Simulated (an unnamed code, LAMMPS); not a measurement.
# A ladder of settings on liquid hydrogen fluoride at 273 K (184 atoms), part 2 of 2

One fixed geometry of liquid hydrogen fluoride at 273 K (184 atoms) is solved on a ladder of settings. A setting counts as converged where the r.m.s. difference of forces stays under 1 % of the r.m.s. force.

unnamed code; Kohn-Sham DFT, PBE, PAW (set soft_2), plane waves.

The cell: 92 F and 92 H. The starting topology of bonds comes from the classical model. Only the Γ point is sampled, in a cell whose shortest periodic width is 15 Å.

So far. Step 8 (Spin polarised): Forces differ from the reference by 0.015 meV/Å r.m.s., 0.0022 % of their size. The run ended on the unpolarised solution; from a start without moments that doesn't show that none is preferred. Step 9 (Functional r2SCAN (500 eV)): Forces differ from the reference by 271 meV/Å r.m.s., 39 % of their size; the pressure by -1.3 GPa and the gap by +1.0 eV. It took 78 s and 10 cycles; the reference's time can't be set against it, since the two runs asked for unlike analyses.

### 10. Functional HSE06

HSE06 mixes in a quarter of exact exchange at short range, which counters self-interaction, at a higher cost.

This step: Kohn-Sham DFT, HSE06, PAW (set soft_2), plane waves (unnamed code).

Contents of input.yaml:

```yaml
crystal:
  lattice:
    - [14.50261, 0.0, 0.0]
    - [0.0, 14.50261, 0.0]
    - [0.0, 0.0, 14.50261]
  atoms:
    [... the 184 atom lines of step 3 ...]
kpoints:
  mp_grid: { grid: [1, 1, 1] }
hamiltonian:
  xc: hse06
scf:
  occupations: { method: gaussian, width: 0.05 }
output:
  forces: true
  stress: true
  populations: true
  dos:
    method: { smearing: { sigma: 0.08 } }
    de: 0.1
    projected: { site_lists: { F: [F], H: [H] } }
  eigenvalues: true
```

On the command line:

```
> dft run input.yaml --threads 16 --pin off --max-ram 31232MiB --backend cpu --events-out ev --progress --plain --runs-dir out
```

Run time: 12 min. Hardware: 16 threads of Arm Neoverse N1, shared host; peak memory 12 GiB; 3.1 h of CPU time.

The program notes that the exchange threshold is loose for the stress and the SCF threshold is loose for the stress.

Forces differ from the reference by 361 meV/Å r.m.s., 53 % of their size; the pressure by -1.3 GPa and the gap by +2.2 eV. It took 12 min and 18 cycles; the reference's time can't be set against it, since the two runs asked for unlike analyses.

Numbers from this run:

```yaml
free_energy: -75833.6593 eV
free_energy_per_atom: -412.1395 eV/atom
scf_cycles: 18
pressure: 1.834 GPa
r_m_s_force_component: 0.6224 eV/Å
longest_force: 3.168 eV/Å
fermi_energy: -3.031 eV
spacing_of_highest_filled_and_lowest_empty_level: 9.351 eV
spilling_of_the_projection: 0.006546
```

Length of the force by element:

```tsv
element	coordination	atoms	mean length of the force (eV/Å)	spread	least	most
F	all	92	1.13	0.558	0.173	3.17
H	all	92	0.759	0.403	0.131	2.34
```

Löwdin charges by element (they lack the spilled electrons, 0.026 e an atom on average):

```tsv
element	coordination	atoms	mean charge (e)	spread	least	most
F	all	92	-0.454	0.0201	-0.506	-0.409
H	all	92	0.506	0.0072	0.493	0.532
```

States in the cell by windows of 1 eV, zero at the Fermi level; the larger projections on atomic orbitals stand beside the total:

```tsv
from (eV)	to (eV)	total	F p
-10	-9	19.6	16.1
-9	-8	27.4	23.7
-8	-7	38.8	35.8
-7	-6	148.7	147.4
-6	-5	204.0	203.3
-5	-4	19.3	19.2
-4	4	0.0	0.0
4	5	2.0	0.0
```

The curve was stored every 0.100 eV, coarse against its broadening of 0.08 eV, so these counts are rough.

Between -26 and -10 eV lie 94 more states.

The stored curve holds about 552 of the 736 electrons; the rest, give or take the few that broadening carries across the Fermi level, lie in deeper levels below its range.

The levels nearest the highest filled one (over half full), pooled over k-points and spins:

```tsv
level less the highest filled one (eV)	occupation
-0.177	2
-0.156	2
-0.114	2
-0.0906	2
-0.0549	2
0	2
9.35	0
10.1	0
10.2	0
10.2	0
10.3	0
10.3	0
```

### 11. Support functions medium

With localised support functions most steps grow linearly with size, though the diagonalisation grows faster unless the density matrix is cut; this run measures error and cost at this size. Besides, the program derives a nominal cutoff of 631 eV for this run, against the reference's 420.

This step: Kohn-Sham DFT, PBE, PAW (set soft_2), localised support functions (medium) (unnamed code).

Edit input.yaml of step 10 so:

```diff
@@ -10,5 +10,8 @@
 hamiltonian:
-  xc: hse06
+  xc: pbe
 scf:
   occupations: { method: gaussian, width: 0.05 }
+  eigensolver: { kind: { support_functions: { accuracy: medium } } }
+  mixing: { beta: 0.4 }
+  max_iter: 150
 output:
```

The job ended after 2.4 min (16 threads; peak memory 7.1 GiB; 37 min of CPU time).

Keys that differ from the reference: support_functions.accuracy = "medium", scf.max_iter = 150 and scf.mixing.beta = 0.4.

Forces differ from the reference by 16 meV/Å r.m.s., 2.3 % of their size, over a tolerance of 1 %; the energy by -7.3 meV/atom and the pressure by -0.052 GPa. It took 2.4 min and 13 cycles; the reference's time can't be set against it, since the two runs asked for unlike analyses. The two runs also began from different starting densities, which bears on cycles and time.

### 12. Changed: basis.ecutwfc = "44.1 Ry"

Changed here: basis.ecutwfc = "44.1 Ry".

This step: Kohn-Sham DFT, PBE, PAW (set soft_2), plane waves (unnamed code).

input.yaml, the sections that differ from step 11:

```yaml
scf:
  occupations: { method: gaussian, width: 0.05 }
output:
  forces: true
  stress: true
  populations: true
  dos:
    method: { smearing: { sigma: 0.15 } }
    de: 0.1
    projected: { site_lists: { F: [F], H: [H] } }
  eigenvalues: true
basis:
  ecutwfc: "44.1 Ry"
# crystal, kpoints, hamiltonian: as in step 11
```

Elapsed: 51 s, on 16 threads; peak memory 6.9 GiB; 13 min of CPU time.

Forces differ from the reference by 10 meV/Å r.m.s., 1.5 % of their size, over a tolerance of 1 %; the energy by -5.1 meV/atom and the pressure by -0.030 GPa. It took 51 s and 9 cycles; the reference's time can't be set against it, since the two runs asked for unlike analyses. This is the tighter run, so the reference isn't converged in this setting (nor is this run shown to be).

### 13. The ladder side by side

Each row is set against the plane-wave reference (Kohn-Sham DFT, PBE, PAW (set soft_2), plane waves; r.m.s. force component 0.686 eV/Å). Energies are set beside the reference only for runs with its functional, potentials and electron count. The program adds a Pulay correction for the finite basis to its stress, so pressure follows the cutoff otherwise than in a code without one. Times are for 16 threads of Arm Neoverse N1, shared host. The reference's time includes grids, which some other runs skip.

```tsv
run	Δ force, r.m.s. (meV/Å)	share of r.m.s. force (%)	Δ energy (meV/atom)	Δ pressure (GPa)	Δ gap (eV)	cycles	time	host memory (GiB)
reference	-	-	-	-	-	9	36 s	4.4
support functions high	15.9	2.31	-7.34	-0.0511	4.0e-4	20	14 min	29
cutoff 300 eV	72.0	10.5	341	-0.0657	-0.0041	8	25 s	2.9
charge +1 (smearing 0.025 eV, spin polarised)	53.0	7.73	-	-	-	80	4.6 min	7.8
own harder PAW set (1050 eV)	30.9	4.50	-	-0.081	2.0e-4	10	2.3 min	15
spin polarised §	0.015	0.0022	0	1.0e-4	2.0e-4	10	37 s	5.1
functional r2SCAN (500 eV)	271	39.5	-	-1.32	1.03	10	78 s	8.7
functional HSE06	361	52.6	-	-1.34	2.20	18	12 min	12
support functions medium	15.8	2.30	-7.26	-0.0516	1.0e-4	13	2.4 min	7.1
basis.ecutwfc = "44.1 Ry"	10.1	1.47	-5.08	-0.0303	-2.0e-4	9	51 s	6.9
```

§ No starting moments were typed, so this run doesn't test for magnetism.

### 14. What the reference run shows

The comparisons rest on this run, so its electronic structure is set out here.

Length of the force by element:

```tsv
element	coordination	atoms	mean length of the force (eV/Å)	spread	least	most
F	all	92	1.28	0.587	0.362	3.04
H	all	92	0.785	0.461	0.141	2.12
```

Löwdin charges by element (they lack the spilled electrons, 0.027 e an atom on average):

```tsv
element	coordination	atoms	mean charge (e)	spread	least	most
F	all	92	-0.438	0.0199	-0.491	-0.394
H	all	92	0.492	0.0076	0.478	0.52
```

Density of states as counts of states in windows of 1 eV (from the Fermi level), total and the larger projections:

```tsv
from (eV)	to (eV)	total	F p	H s
-14	-13	0.0	0.0	0.0
-13	-12	1.1	0.8	0.2
-12	-11	34.2	25.2	7.1
-11	-10	29.0	21.8	5.2
-10	-9	28.6	22.3	4.0
-9	-8	20.3	16.5	2.1
-8	-7	28.0	23.9	2.0
-7	-6	35.3	32.2	1.2
-6	-5	124.3	123.0	0.4
-5	-4	219.2	218.2	0.2
-4	-3	31.9	31.8	0.0
-3	3	0.0	0.0	0.0
3	4	2.0	0.0	1.2
4	5	12.0	0.4	6.6
```

Between -26 and -14 eV lie 175 more states.

The levels nearest the highest filled one (over half full), pooled over k-points and spins:

```tsv
level less the highest filled one (eV)	occupation
-0.187	2
-0.183	2
-0.125	2
-0.115	2
-0.0657	2
0	2
7.15	0
7.92	0
7.99	0
8.04	0
8.07	0
8.12	0
```

Valence density in the bc plane at fractional x = 0.200, with atoms of F and H within 0.2 Å of it. It is the smooth field of the valence electrons, not physical close to the nuclei.

Values in units of 1e0 e/Å³, 13 rows by 16 columns, each cell a mean:
```
0.0 0.0 0.0 0.0 0.0 0.0 0.0 0.0 0.0 0.1 0.2 0.7 3.2 0.4 0.0 0.0
0.0 0.0 0.0 0.0 0.0 0.0 0.0 0.3 0.4 1.2 5.5 0.4 0.1 0.0 0.0 0.0
0.0 0.0 0.0 0.0 0.1 1.4 0.5 3.2 4.2 0.5 0.6 0.1 0.0 0.0 0.0 0.0
0.0 0.0 0.0 0.0 0.2 2.9 0.6 0.2 0.1 0.0 0.0 0.0 0.0 0.0 0.0 0.0
0.0 0.2 0.1 0.0 0.0 0.0 0.1 0.1 0.0 0.0 0.0 0.0 0.0 0.0 0.0 0.0
0.1 0.8 0.4 0.0 0.0 0.0 0.2 0.1 0.0 0.0 0.0 0.0 0.0 0.1 0.7 0.2
0.0 0.1 0.0 0.0 0.0 1.8 3.9 0.1 0.0 0.0 0.0 0.4 0.4 0.2 4.9 1.6
0.8 0.0 0.0 0.0 0.0 0.6 1.3 0.1 0.1 0.1 0.0 0.2 0.6 0.1 0.2 0.9
2.3 0.1 0.0 0.0 0.0 0.0 0.0 0.0 0.5 0.3 0.0 0.1 0.3 0.1 0.0 1.5
0.0 0.0 0.0 0.0 0.1 0.2 1.4 0.2 0.0 0.0 0.0 0.0 0.0 0.0 0.0 0.0
0.0 0.0 0.0 0.0 0.0 0.3 2.9 0.9 0.2 0.0 0.0 0.0 0.0 0.0 0.0 0.0
0.0 0.0 0.0 0.0 0.0 0.0 0.0 0.3 0.9 0.1 0.0 0.0 0.0 0.0 0.0 0.0
0.0 0.0 0.0 0.0 0.0 0.0 0.0 0.0 0.1 0.0 0.0 0.1 0.6 0.1 0.0 0.0
```
Columns run along b (14.5 Å), rows up along c (14.5 Å). Atoms in or near the plane, at fractional coordinates: F at (0.38, 0.47), H at (0.45, 0.18), H at (0.72, 0.93), H at (0.55, 0.36), H at (0.76, 0.44), H at (0.10, 0.57), F at (0.64, 0.87), H at (0.59, 0.84), F at (0.91, 0.50), F at (0.50, 0.81), H at (0.44, 0.78).

Electrostatic potential energy in the bc plane at fractional x = 0.200, with atoms of F and H within 0.2 Å of it. With pseudopotentials it is smooth inside the atoms' cores, unlike the true potential.

Ten even steps from '0' (-35 eV) to '9' (4 eV), each cell a mean:
```
99999999999999999999999999998740049999999
99999999999999999999999999886124589999999
99999999999999999999999872006889999999999
99999999999999999986347300017999999999999
99999999999998888530004657899999999999999
99999999999971026535458999999999999999999
99999999999884258999999999999999999999999
99999999999999999999999999999999999999999
99999999999999999999999999999999999999999
99974689999999999999999999999999999999999
99962589999999998889999999999999999876799
99998999999999742489999999999999999810059
99999999999999100399999999999865799952268
89999999999999644899999999999841589999734
25999999999999999999974689999987799999851
04999999999999999999861489999999999999971
89999999999999999999998899999999999999999
99988999999999987799999999999999999999999
99999999999999930048899999999999999999999
99999999999999973202799999999999999999999
99999999999999999877668999999999999999999
99999999999999999999768999999999999999999
99999999999999999999999999999999999999999
99999999999999999999999999999997689999999
```
Columns run along b (14.5 Å; values clipped at the 3rd and 97th percentile), rows up along c (14.5 Å). Atoms in or near the plane, at fractional coordinates: F at (0.38, 0.47), H at (0.45, 0.18), H at (0.72, 0.93), H at (0.55, 0.36), H at (0.76, 0.44), H at (0.10, 0.57), F at (0.64, 0.87), H at (0.59, 0.84), F at (0.91, 0.50), F at (0.50, 0.81), H at (0.44, 0.78).

Mean Löwdin charges: F -0.44, H +0.49 e (they miss 0.67 % of the electrons, so they add up to more than the cell's charge). The largest share in the top eV of filled states is F p (100 % of the projected weight), and in the lowest eV of empty states H s (80 % of the projected weight).

### 15. Distances and neighbours

These statistics describe the geometry on which the runs were made.

Density 1.00 g/cm³, 16.58 Å³ an atom.

g(r), total and by pair (bins of 0.2 Å):

```tsv
r (Å)	total	F-F	F-H	H-H
0.90	6.80	0.00	13.55	0.00
1.10	0.33	0.00	0.65	0.00
1.30	2.08	0.00	4.17	0.00
1.50	1.28	0.00	2.56	0.00
1.70	0.03	0.00	0.05	0.00
1.90	0.04	0.00	0.04	0.08
2.10	0.36	0.12	0.03	1.26
2.30	1.85	3.83	0.11	3.33
2.50	0.49	0.99	0.12	0.75
2.70	0.44	0.43	0.45	0.43
2.90	0.70	0.75	0.73	0.60
3.10	1.10	0.97	1.32	0.80
3.30	1.25	0.95	1.61	0.78
3.50	1.20	0.83	1.46	1.05
3.70	1.12	0.88	1.32	0.95
3.90	0.97	0.95	0.99	0.97
4.10	1.05	0.99	1.08	1.06
4.30	1.16	1.35	0.96	1.36
4.50	1.11	1.56	0.76	1.36
4.70	1.07	1.27	0.91	1.18
4.90	0.77	0.69	0.79	0.84
5.10	1.04	0.94	1.11	1.01
5.30	0.95	0.78	1.10	0.81
5.50	0.99	0.91	1.11	0.84
5.70	0.86	0.80	0.91	0.82
5.90	0.96	1.03	0.97	0.90
6.10	1.03	1.08	0.96	1.12
6.30	1.00	0.97	0.99	1.02
```

A closer look about F41, which bears the longest force: 10 atoms, nearest first, numbered in the order of the input, with positions taken from that point.

```tsv
atom	x	y	z	distance (Å)	Löwdin charge (e)	Fx	Fy	Fz (eV/Å)
F41	0.00	0.00	0.00	0.00	-0.46	-0.14	1.65	-2.55
H42	0.19	-0.53	0.73	0.92	0.50	0.20	-1.18	1.54
H92	-0.57	0.90	-0.97	1.45	0.50	0.57	-0.66	1.13
F31	0.23	-1.30	1.81	2.25	-0.44	-0.08	-0.95	1.47
F91	-1.01	1.33	-1.68	2.37	-0.45	-0.70	0.61	-1.60
F19	-0.53	2.01	1.88	2.81	-0.43	-1.53	-0.11	-0.47
H20	-1.32	1.57	2.27	3.06	0.50	0.67	0.39	0.15
H72	0.81	2.40	1.80	3.11	0.49	-0.50	-0.48	0.40
H32	0.22	-2.00	2.52	3.22	0.50	0.36	0.54	-0.46
F71	1.72	2.30	2.07	3.55	-0.44	1.15	0.07	-0.37
```

### 16. Summary of results

| Quantity | Value |
| --- | --- |
| free energy per atom | -412.2171 eV/atom |
| pressure | 3.175 GPa |
| r.m.s. force component | 0.686 eV/Å |
| gap (highest filled to lowest empty level) | 7.152 eV |
| wall time of the 10 DFT runs | 40 min |

**Reading.** Tightening the reference moves its forces by 1.5 % with a cutoff of 600.011 eV, so it isn't converged in the basis. No finished run tests a denser k-mesh on its own, so convergence there is open. Of the other numerical variants, support functions medium (2.3 %), support functions high (2.3 %) and cutoff 300 eV (10 %) lie over 1 %. Among the changes of functional, dispersion, potentials or spin set against this reference that can be judged, functional HSE06 moves the forces most, by 361 meV/Å r.m.s. (53 %). Left aside here: spin polarised (0.015 meV/Å). At 184 atoms the fastest of the runs at a preset level, support functions medium, takes roughly 4.1 times the time of plane waves (whose run also made extra analyses, so the like-for-like ratio is larger), in 13 SCF cycles against 9. In energy the support functions at preset levels lie below plane waves at 420 eV. Their grid holds more waves than that cutoff, so part of the difference is likely the reference's own basis error. The gap changes by +2.20 eV with HSE06.

In the run with charge +1 (smearing 0.025 eV, spin polarised): the moment of 0.58 μB falls short of a whole electron because smearing spreads the odd electron over both spins. In the reference run: between filled and empty levels lie 7.15 eV (at Γ alone); a semilocal functional tends to put such gaps too low. In a disordered cell it changes from sample to sample and from frame to frame.

**Limits.** In the spin-polarised runs the search for a state of lower energy was switched off. The force components of 0.69 eV/Å r.m.s. reflect the temperature of the frame as well as the gap between the generating potential and DFT. The pressure of 3.2 GPa is that of one thermal frame, in which the classical model's bond lengths enter as well as the volume, without the kinetic term and with the strain of bonds inside molecules. Charged cells carry a uniform neutralising background, with no correction for images.

Calculation beside experiment:

```tsv
quantity	measured	this cell	difference	method of the measurement
nearest F–H distance	0.958 Å	0.97 Å	+1.3 %	neutron diffraction
nearest F–F distance	2.56 Å	2.32 Å	-9.4 %	neutron diffraction
```

The cell differs from the measured distances by up to 9.4 %. Distances of this cell are positions of the first main peak of g(r), or bond means where the peak is narrow; means over all bonds within a cutoff lie farther out for broad shells. The network comes from the model that made the cell; DFT did not move the atoms, so distances and counts test that model.

[Logs are printed without paths, hosts, clocks, repeated set-up lines and the standing remarks that a program may print on its own settings, such as how far it seeks lower states.]

[Hosts, paths, dates, database ids (printed as entryN), source tags and the programs' standing remarks are cut or masked in the printed files.]
